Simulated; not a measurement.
## Photoemission of amorphous B2O3

Aim: make a small model of amorphous B2O3 and see how disorder spreads its core levels and valence spectrum.

Method: DFT, r2SCAN, plane-wave PAW, default files, scalar-relativistic.

**1. Set-up**

The cell holds 30 atoms: 12 B and 18 O. Its edges and angles: a = 7.211 Å, b = 7.211 Å, c = 7.211 Å, α = 90.0°, β = 90.0°, γ = 90.0°. How the cell was made: glass; density 1.85 g/cm³; hottest run set to 2600 K; random start, relaxed, three short dynamics runs, relaxed.

**2. Relaxing the atoms**

Random starting positions are first pushed apart, with loose settings.

File input.yaml:

```yaml
crystal:
  lattice:
    - [7.2108206158, 0.0, 0.0]
    - [0.0, 7.2108206158, 0.0]
    - [0.0, 0.0, 7.2108206158]
  atoms:
    - { symbol: B, position: [0.9430561056, 0.5113275528, 0.9762437057] }
    - { symbol: B, position: [0.0808360239, 0.607355832, 0.3764865844] }
    - { symbol: B, position: [0.801901207, 0.1745278161, 0.8716352742] }
    - { symbol: B, position: [0.5439414008, 0.9022150797, 0.4771535238] }
    - { symbol: B, position: [0.4304962777, 0.7889467175, 0.9841529999] }
    - { symbol: B, position: [0.1776925858, 0.6088516168, 0.7048647456] }
    - { symbol: B, position: [0.4978675988, 0.493619834, 0.5002261893] }
    - { symbol: B, position: [0.9585822861, 0.3499373998, 0.2237711468] }
    - { symbol: B, position: [0.1707298194, 0.2213516599, 0.9625074113] }
    - { symbol: B, position: [0.8842230516, 0.3822918262, 0.7394732431] }
    - { symbol: B, position: [0.0419680372, 0.9150572012, 0.5371708512] }
    - { symbol: B, position: [0.3950105103, 0.3073579197, 0.8070479361] }
    - { symbol: O, position: [0.1074715899, 0.3921889137, 0.8764338172] }
    - { symbol: O, position: [0.9176424148, 0.2334762687, 0.0787201505] }
    - { symbol: O, position: [0.7877274985, 0.6217780654, 0.2375048176] }
    - { symbol: O, position: [0.5058931942, 0.0714182221, 0.7000873205] }
    - { symbol: O, position: [0.6448150233, 0.3703358831, 0.499308566] }
    - { symbol: O, position: [0.3354824998, 0.6340865264, 0.5682609351] }
    - { symbol: O, position: [0.6171147571, 0.0633796207, 0.225141601] }
    - { symbol: O, position: [0.0719045608, 0.3832978498, 0.4810084938] }
    - { symbol: O, position: [0.5003297121, 0.597465841, 0.9348783961] }
    - { symbol: O, position: [0.693893127, 0.3226172175, 0.7552872255] }
    - { symbol: O, position: [0.182980806, 0.2848126024, 0.2919408223] }
    - { symbol: O, position: [0.415318043, 0.9071138493, 0.81253963] }
    - { symbol: O, position: [0.2861330539, 0.5017994027, 0.8984547502] }
    - { symbol: O, position: [0.1129725553, 0.8969057816, 0.9697327317] }
    - { symbol: O, position: [0.084894457, 0.9398241869, 0.2414614868] }
    - { symbol: O, position: [0.831473167, 0.9875421296, 0.7056971046] }
    - { symbol: O, position: [0.6469471506, 0.7842760222, 0.6283150439] }
    - { symbol: O, position: [0.3709537279, 0.2817369566, 0.4790713945] }
kpoints:
  mp_grid: { grid: [1, 1, 1] }
scf:
  occupations: { method: fermi_dirac, width: 0.1 }
  n_extra_bands: 21
hamiltonian:
  xc: r2scan
  pseudopotentials: { kind: paw }
output:
  forces: true
basis:
  ecutwfc: 320
relax:
  f_tol: 0.2
  max_steps: 25
```

Command:

```bash
dft run input.yaml --threads 3 --pin off --max-ram 8192MiB --backend cpu --events-out ev --progress --plain --runs-dir out
```

Numbers of over 12 decimals in the logs are rounded to 6 here.

The log of the run:

```text
Warning: basis.ecutwfc = 320 eV is below the records' recommended 500 eV, and the density's cutoff is lower with it unless basis.ecutrho_ratio is high enough to keep the records' density cutoff: compare with a run at a higher cutoff
scf.n_extra_bands = 21 over 72 filled bands (N_el = 144.0): the run solves 93 bands
Engine: dft, x86_64-unknown-linux-gnu
Pseudopotentials: kind: paw
Pseudopotential: B, paw, valence charge 3, recommended cutoff 500 eV (meta_gga), B.paw
Pseudopotential: O, paw, valence charge 6, recommended cutoff 500 eV (meta_gga), O.paw
Functional definition: r2SCAN
  parameter k0 = 0.174
  parameter k1 = 0.065
  parameter a1 = 4.9479
  exchange = r2scan_x(k0 = k0, k1 = k1, a1 = a1)
  correlation = r2scan_c
Crystal: 30 atoms, lattice volume = 374.933 Å³
Basis set: ecut = 320 eV, 4945 PW (Γ), exchange–correlation on 180×180×180 points (64 copies of the dense FFT grid, shifted against one another)
Bands: 93, of which v1, the nominal top of the filled ones, is band 72 counted from 1 (71 counted from 0)
Symmetry: 1 space group operations
Space group: P1 (ITA 1), of the structure as read, at distance tolerance 7.2e-5 Å
k-points: 1
Non-local potential: B, projectors of the file, l = 0: 2, l = 1: 2, l = 2: 1
Non-local potential: O, projectors of the file, l = 0: 2, l = 1: 2, l = 2: 1
PAW form: soft (Blöchl's): semilocal exchange-correlation on the pseudo side does not see the compensation charge
PAW frozen core: B, regenerated for the run's functional (the file was generated under x = pbe(κ = 0.804, μ = 0.219515), c = pbe(β = 0.066725))
PAW frozen core: O, regenerated for the run's functional (the file was generated under x = pbe(κ = 0.804, μ = 0.219515), c = pbe(β = 0.066725))
PAW one-centre angular grid: B, 302 points (default); XC on 160 Gauss nodes
PAW one-centre angular grid: O, 302 points (default); XC on 160 Gauss nodes
Initial density: superposition of atomic densities (neutral atoms: chi_scale 0, normalization atom), corrected by the library's trained network
Initial wavefunctions: pseudopotential atomic-orbital guess
Functional: x = r2scan, c = r2scan; τ floored in thin density (d = 2e-4 eV/Å³)
SCF iter   1: F=—  HF=-12029.438158 eV  |F-HF|=—  |Δ(HF+E_count)|=         —  Δρ=3.01e-2  dr2=5.72e0  dr2_τ=1.16e0  ethr=1.77e-3  ⟨swp⟩=4.0  Hψ=358  notcnv=0  defer=1
preconditioner: auto → LDOS  [insulator: Δε(μ)=0.327 eV  Ē_g=10.220 eV  σ=0.100 eV  W_gap=0.67  n_scr=80 (ndim 8)  ℏωp=22.9 eV  f_vac=0.081  D(μ)=8.22/eV (n_scr^D=56)  ε∞_Penn≈6.0  β→1.0]
SCF iter   2: F=—  HF=-12029.785370 eV  |F-HF|=—  |Δ(HF+E_count)|=   3.47e-1  Δρ=2.95e-2  dr2=5.84e0  dr2_τ=4.65e-1  ethr=1.77e-3  ⟨swp⟩=3.0  Hψ=183  notcnv=0  defer=4
[...]
relax step   5: F+E_penalty+E_count = -12067.34435646 eV  Δ(F+E_penalty+E_count) = -7.570e0 eV  max|allowed force component| = 4.834e0 eV/Å  Δτ_max = 0.1952 Å  (12 SCF iters, dr2 threshold 1.00e-4 eV, accepted)
relax step  10: F+E_penalty+E_count = -12094.20871925 eV  Δ(F+E_penalty+E_count) = -3.746e0 eV  max|allowed force component| = 4.542e0 eV/Å  Δτ_max = 0.1950 Å  (12 SCF iters, dr2 threshold 1.00e-4 eV, accepted)
relax step  15: F+E_penalty+E_count = -12105.88616254 eV  Δ(F+E_penalty+E_count) = -1.700e0 eV  max|allowed force component| = 5.815e0 eV/Å  Δτ_max = 0.1946 Å  (7 SCF iters, dr2 threshold 1.00e-4 eV, accepted)
relax step  20: F+E_penalty+E_count = -12113.09307313 eV  Δ(F+E_penalty+E_count) = -5.959e-1 eV  max|allowed force component| = 7.525e-1 eV/Å  Δτ_max = 0.1949 Å  (7 SCF iters, dr2 threshold 1.00e-4 eV, accepted)
relax step  25: F+E_penalty+E_count = -12120.04650358 eV  Δ(F+E_penalty+E_count) = -2.416e0 eV  max|allowed force component| = 3.368e0 eV/Å  Δτ_max = 0.1947 Å  (10 SCF iters, accepted)
Step failed. What follows is not a result of the run: it is the report of the last solve that finished, which converged after 10 SCF iterations.
Free energy (F): -12120.046504 eV
Harris-Foulkes:  -12120.046504 eV  (|F-HF|=1.48e-8)
Internal energy: -12120.046504 eV  (E = F + TS)
E sigma→0 (E₀):  -12120.046504 eV
Fermi energy:    3.399216 eV
--- Per-component energies (eV) ---
  E_band       = -1120.253059
  E_kinetic    = 3781.264624
  E_local      = -11483.199058  (includes V_loc(G=0)·N_el)
  E_nonlocal   = 966.162959
  E_hartree    = 4276.216554
  E_xc         = -1682.092830
  E_vxc        = -2387.441288  (∫ρ·V_xc dr)
  E_paw        = -3843.713989  (= ΣΔE_a)
  E_vpaw       = -704.628115  (= ΣTr[D̂ρ^β])
  E_aug_tail   = 0.119470  (compensation charges beyond the density's cutoff)
  E_vtau       = 155.039872  (kinetic-family band-sum trace: ∫τ·v_τ [+ j·A + Jᵃ·Aᵃ] dr)
  E_ewald      = -4134.007993
  E_core_change = -0.796241  (= ΣΔE_core)
  E_smearing   = -0.000000  (= −TS)
  E_closure    = -0.000000  (closes the sum)
  Σ components = -12120.046504   (vs F -12120.046504, Δ=0.00e0)
--- Forces (eV/Å), atoms counted from 1 ---
  atom   1  B      0.08483519    -0.48589960     0.45390895
  atom   2  B     -1.62263079    -0.63147191    -0.20291300
  atom   3  B     -0.06006746     0.08835190    -0.18767169
  atom   4  B     -0.46810750     0.39376464     0.27606744
  atom   5  B      0.16328420     0.23230475    -1.17316654
  atom   6  B      0.55155829     1.47394865     3.36794315
  atom   7  B     -0.82218235     1.76216885     1.23968607
  atom   8  B      0.33381047    -1.29451994    -0.14866714
[...]
atom  27  O     -0.13186846     0.36712396     0.21545559
  atom  28  O     -0.12232563    -0.11745572    -0.00177624
  atom  29  O      0.10230613     0.41502448    -0.51888733
  atom  30  O      0.10021160    -0.31990950    -0.32203764
  max |Σ_I F_I| component: 9.03e-5 eV/Å
End of that report.
Error: geometry relaxation did not converge after 25 steps: max|allowed force component| = 3.37e0 eV/Å (threshold 2.0e-1). Raise `relax.max_steps` over both its present limit and 25, loosen `relax.f_tol`, or start from a geometry closer to equilibrium. Where this run's directory can be resumed (`checkpoint.write`), a resume goes on for up to `relax.max_steps` more
```

Wall time 1.8 min (3 threads of Intel Xeon at 2.80GHz (Skylake/Cascade Lake), shared host); peak memory 0.73 GiB.

The run stopped without converging, so none of its numbers is a property of the system.

The program's message: “Error: geometry relaxation did not converge after 25 steps: max|allowed force component| = 3.37e0 eV/Å (threshold 2.0e-1). Raise `relax.max_steps` over both its present limit and 25, loosen `relax.f_t …”

**3. Dynamics at 2600 K**

A short run with the thermostat set to 2600 K, starting from rest and too brief to equilibrate, lets the random network rearrange; the cutoff and mesh are cut down, since only a plausible structure is wanted. It starts from the last accepted geometry of the run before, which hadn't met its force target.

File input.yaml:

```yaml
crystal:
  lattice:
    - [7.2108206158, 0.0, 0.0]
    - [0.0, 7.2108206158, 0.0]
    - [0.0, 0.0, 7.2108206158]
  atoms:
    - { symbol: B, position: [0.93758774, 0.55232174, 0.98488236] }
    - { symbol: B, position: [-0.11235046, 0.58846936, 0.3922039] }
    - { symbol: B, position: [0.86883454, 0.13594292, 0.82033104] }
    - { symbol: B, position: [0.53005243, 0.98292585, 0.38806762] }
    - { symbol: B, position: [0.33784352, 0.8484793, 0.93598432] }
    - { symbol: B, position: [0.43469657, 0.58853218, 0.7655872] }
    - { symbol: B, position: [0.52024675, 0.45813218, 0.48321102] }
    - { symbol: B, position: [1.03619732, 0.2967371, 0.07157882] }
    - { symbol: B, position: [0.24079659, 0.05935067, 1.15239214] }
    - { symbol: B, position: [0.89572926, 0.46181692, 0.73266072] }
    - { symbol: B, position: [-0.1803932, 0.89664053, 0.55432498] }
    - { symbol: B, position: [0.43060883, 0.2733969, 0.73972524] }
    - { symbol: O, position: [0.07691857, 0.42843723, 0.92681892] }
    - { symbol: O, position: [0.92054599, 0.15061143, 0.00477671] }
    - { symbol: O, position: [0.94476737, 0.51726249, 0.1893123] }
    - { symbol: O, position: [0.39156792, 0.12754512, 0.85577985] }
    - { symbol: O, position: [0.65661708, 0.50667063, 0.3783206] }
    - { symbol: O, position: [0.41289364, 0.62455166, 0.58644102] }
    - { symbol: O, position: [0.43366812, 0.04001597, 0.25619941] }
    - { symbol: O, position: [-0.04081491, 0.50386887, 0.55546535] }
    - { symbol: O, position: [0.45601606, 0.70981547, 0.9432398] }
    - { symbol: O, position: [0.80122642, 0.292201, 0.73578186] }
    - { symbol: O, position: [0.17781804, 0.22751932, 0.19016033] }
    - { symbol: O, position: [0.34191074, 0.95743305, 0.76906281] }
    - { symbol: O, position: [0.44369804, 0.42275341, 0.85059806] }
    - { symbol: O, position: [0.21295135, 0.8977153, 1.07138305] }
    - { symbol: O, position: [-0.1063406, 0.78606088, 0.41865027] }
    - { symbol: O, position: [0.89425342, 0.9757827, 0.71188583] }
    - { symbol: O, position: [0.62884327, 0.93842176, 0.52759945] }
    - { symbol: O, position: [0.4538618, 0.28748323, 0.55215297] }
kpoints:
  mp_grid: { grid: [1, 1, 1] }
scf:
  occupations: { method: fermi_dirac, width: 0.1 }
  n_extra_bands: 21
hamiltonian:
  xc: r2scan
  pseudopotentials: { kind: paw }
output:
  forces: true
basis:
  ecutwfc: 320
md:
  timestep: 1.5
  n_steps: 150
  ensemble: nvt_langevin
  temperature: 2600
  seed: 0
```

The log of the run:

```text
Warning: md: disabling space-group detection — thermal motion breaks the input geometry's symmetry, so no spatial operation reduces the k-mesh or symmetrises the density; time reversal is kept, so that k and −k are solved as one point where they differ and the mesh holds both, and exact exchange and, on two spinor components, a DFT+U term hold to it where the run has them: on two components no moment then forms, and  [...]
Warning: basis.ecutwfc = 320 eV is below the records' recommended 500 eV, and the density's cutoff is lower with it unless basis.ecutrho_ratio is high enough to keep the records' density cutoff: compare with a run at a higher cutoff
scf.n_extra_bands = 21 over 72 filled bands (N_el = 144.0): the run solves 93 bands
Engine: dft, x86_64-unknown-linux-gnu
Pseudopotentials: kind: paw
Pseudopotential: B, paw, valence charge 3, recommended cutoff 500 eV (meta_gga), B.paw
Pseudopotential: O, paw, valence charge 6, recommended cutoff 500 eV (meta_gga), O.paw
Functional definition: r2SCAN
  parameter k0 = 0.174
  parameter k1 = 0.065
  parameter a1 = 4.9479
  exchange = r2scan_x(k0 = k0, k1 = k1, a1 = a1)
  correlation = r2scan_c
Crystal: 30 atoms, lattice volume = 374.933 Å³
Basis set: ecut = 320 eV, 4945 PW (Γ), exchange–correlation on 180×180×180 points (64 copies of the dense FFT grid, shifted against one another)
Bands: 93, of which v1, the nominal top of the filled ones, is band 72 counted from 1 (71 counted from 0)
Symmetry: 1 space group operations
k-points: 1
Non-local potential: B, projectors of the file, l = 0: 2, l = 1: 2, l = 2: 1
Non-local potential: O, projectors of the file, l = 0: 2, l = 1: 2, l = 2: 1
PAW form: soft (Blöchl's): semilocal exchange-correlation on the pseudo side does not see the compensation charge
PAW frozen core: B, regenerated for the run's functional (the file was generated under x = pbe(κ = 0.804, μ = 0.219515), c = pbe(β = 0.066725))
PAW frozen core: O, regenerated for the run's functional (the file was generated under x = pbe(κ = 0.804, μ = 0.219515), c = pbe(β = 0.066725))
PAW one-centre angular grid: B, 302 points (default); XC on 160 Gauss nodes
PAW one-centre angular grid: O, 302 points (default); XC on 160 Gauss nodes
Initial density: superposition of atomic densities (neutral atoms: chi_scale 0, normalization atom), corrected by the library's trained network
Initial wavefunctions: pseudopotential atomic-orbital guess
Functional: x = r2scan, c = r2scan; τ floored in thin density (d = 2e-4 eV/Å³)
SCF iter   1: F=—  HF=-12119.127435 eV  |F-HF|=—  |Δ(HF+E_count)|=         —  Δρ=1.48e-2  dr2=4.86e-1  dr2_τ=3.43e0  ethr=1.77e-3  ⟨swp⟩=7.0  Hψ=429  notcnv=0  defer=4
preconditioner: auto → Resta (q_TF=auto, 2.326 Å⁻¹)  ε∞=3.0  [insulator: Δε(μ)=4.449 eV  Ē_g=16.092 eV  σ=0.100 eV  W_gap=1.00  n_scr=80 (ndim 8)  ℏωp=23.0 eV  f_vac=0.239  D(μ)=0.00/eV (n_scr^D=0)  ε∞_Penn≈3.0]
[...]
SCF iter   3: F=—  HF=-12120.051616 eV  |F-HF|=—  |Δ(HF+E_count)|=   9.50e-3  Δρ=2.82e-3  dr2=2.46e-2  dr2_τ=4.82e-3  ethr=1.01e-4  ⟨swp⟩=2.0  Hψ=139  notcnv=0  defer=14
SCF iter   4: F=—  HF=-12120.046229 eV  |F-HF|=—  |Δ(HF+E_count)|=   5.39e-3  Δρ=5.98e-4  dr2=1.54e-3  dr2_τ=1.40e-4  ethr=1.71e-5  ⟨swp⟩=2.0  Hψ=161  notcnv=0  defer=14
SCF iter   5: F=—  HF=-12120.046443 eV  |F-HF|=—  |Δ(HF+E_count)|=   2.14e-4  Δρ=3.13e-4  dr2=4.29e-4  dr2_τ=3.74e-5  ethr=1.07e-6  ⟨swp⟩=2.0  Hψ=136  notcnv=0  defer=14
SCF iter   6: F=—  HF=-12120.046497 eV  |F-HF|=—  |Δ(HF+E_count)|=   5.42e-5  Δρ=1.83e-4  dr2=1.07e-4  dr2_τ=1.65e-5  ethr=2.98e-7  ⟨swp⟩=2.0  Hψ=151  notcnv=0  defer=14
SCF iter   7: F=—  HF=-12120.046498 eV  |F-HF|=—  |Δ(HF+E_count)|=   4.48e-7  Δρ=4.24e-5  dr2=6.64e-6  dr2_τ=5.45e-7  ethr=7.40e-8  ⟨swp⟩=2.0  Hψ=151  notcnv=0  defer=14
SCF iter   8: F=—  HF=-12120.046502 eV  |F-HF|=—  |Δ(HF+E_count)|=   4.27e-6  Δρ=2.93e-5  dr2=2.68e-6  dr2_τ=3.37e-7  ethr=4.61e-9  ⟨swp⟩=2.0  Hψ=151  notcnv=0  defer=14
SCF iter   9: F=—  HF=-12120.046502 eV  |F-HF|=—  |Δ(HF+E_count)|=   2.85e-8  Δρ=5.82e-6  dr2=1.43e-7  dr2_τ=1.36e-8  ethr=1.86e-9  ⟨swp⟩=2.0  Hψ=151  notcnv=0  defer=14
SCF iter  10: F=—  HF=-12120.046502 eV  |F-HF|=—  |Δ(HF+E_count)|=   1.51e-7  Δρ=3.15e-6  dr2=3.52e-8  dr2_τ=4.26e-9  ethr=2.08e-11  ⟨swp⟩=5.0  Hψ=315  notcnv=0
SCF iter  11: F=-12120.046502 eV  HF=-12120.046502 eV  |F-HF|=3.42e-9  |Δ(HF+E_count)|=   1.58e-8  Δρ=1.40e-6  dr2=7.65e-9  dr2_τ=8.66e-10  ethr=2.08e-11  ⟨swp⟩=4.0  Hψ=294  notcnv=0
SCF 1 converged in 11 iterations: F = -12120.046502 eV  dr2 = 7.65e-9
[... from here on, the SCF cycles and remarks between the steps are left out, and one step in 5 is shown ...]
md step     0: t =     0.00 fs  T =     0.0 K  F+E_penalty+E_count = -12120.04650224 eV  E_kin = 0.000000 eV  (11 SCF iters)
md step     1: t =     1.50 fs  T =    92.9 K  F+E_penalty+E_count = -12120.09135193 eV  E_kin = 0.360304 eV  (8 SCF iters)
md step     4: t =     6.00 fs  T =   372.6 K  F+E_penalty+E_count = -12120.39826936 eV  E_kin = 1.444894 eV  (9 SCF iters)
md step     9: t =    13.50 fs  T =   751.0 K  F+E_penalty+E_count = -12120.80103567 eV  E_kin = 2.912216 eV  (8 SCF iters)
md step    14: t =    21.00 fs  T =  1020.4 K  F+E_penalty+E_count = -12120.65279126 eV  E_kin = 3.956925 eV  (7 SCF iters)
md step    19: t =    28.50 fs  T =  1238.0 K  F+E_penalty+E_count = -12120.65703783 eV  E_kin = 4.800652 eV  (8 SCF iters)
md step    24: t =    36.00 fs  T =  1248.9 K  F+E_penalty+E_count = -12120.35479404 eV  E_kin = 4.842953 eV  (8 SCF iters)
md step    29: t =    43.50 fs  T =  1353.0 K  F+E_penalty+E_count = -12119.64654681 eV  E_kin = 5.246625 eV  (8 SCF iters)
md step    34: t =    51.00 fs  T =  1574.4 K  F+E_penalty+E_count = -12118.90298404 eV  E_kin = 6.105371 eV  (9 SCF iters)
md step    39: t =    58.50 fs  T =  1520.7 K  F+E_penalty+E_count = -12118.44767352 eV  E_kin = 5.896854 eV  (8 SCF iters)
md step    44: t =    66.00 fs  T =  1573.9 K  F+E_penalty+E_count = -12117.73279797 eV  E_kin = 6.103403 eV  (8 SCF iters)
md step    49: t =    73.50 fs  T =  1916.5 K  F+E_penalty+E_count = -12118.72874243 eV  E_kin = 7.431833 eV  (8 SCF iters)
md step    54: t =    81.00 fs  T =  1788.9 K  F+E_penalty+E_count = -12118.14129015 eV  E_kin = 6.937182 eV  (9 SCF iters)
md step    59: t =    88.50 fs  T =  2071.9 K  F+E_penalty+E_count = -12118.50454217 eV  E_kin = 8.034483 eV  (15 SCF iters)
[...]
```

Wall time 11 min (3 threads); peak memory 0.81 GiB.

The column dr2 measures how far the density is from self-consistency, as an energy; F and HF (Harris–Foulkes) agree once it is small.

The run was cut off at its time limit.

[end of part 1 of 6]

[Logs are printed without paths, hosts, clocks, repeated set-up lines and the standing remarks that a program may print on its own settings, such as how far it seeks lower states.]

[Hosts, paths, dates, database ids (printed as entryN), source tags and the programs' standing remarks are cut or masked in the printed files.]

[Maps of the electrostatic potential energy from the program leave out the sawtooth potential of an applied field or a dipole correction, so their vacuum need not be flat; work functions include it.]
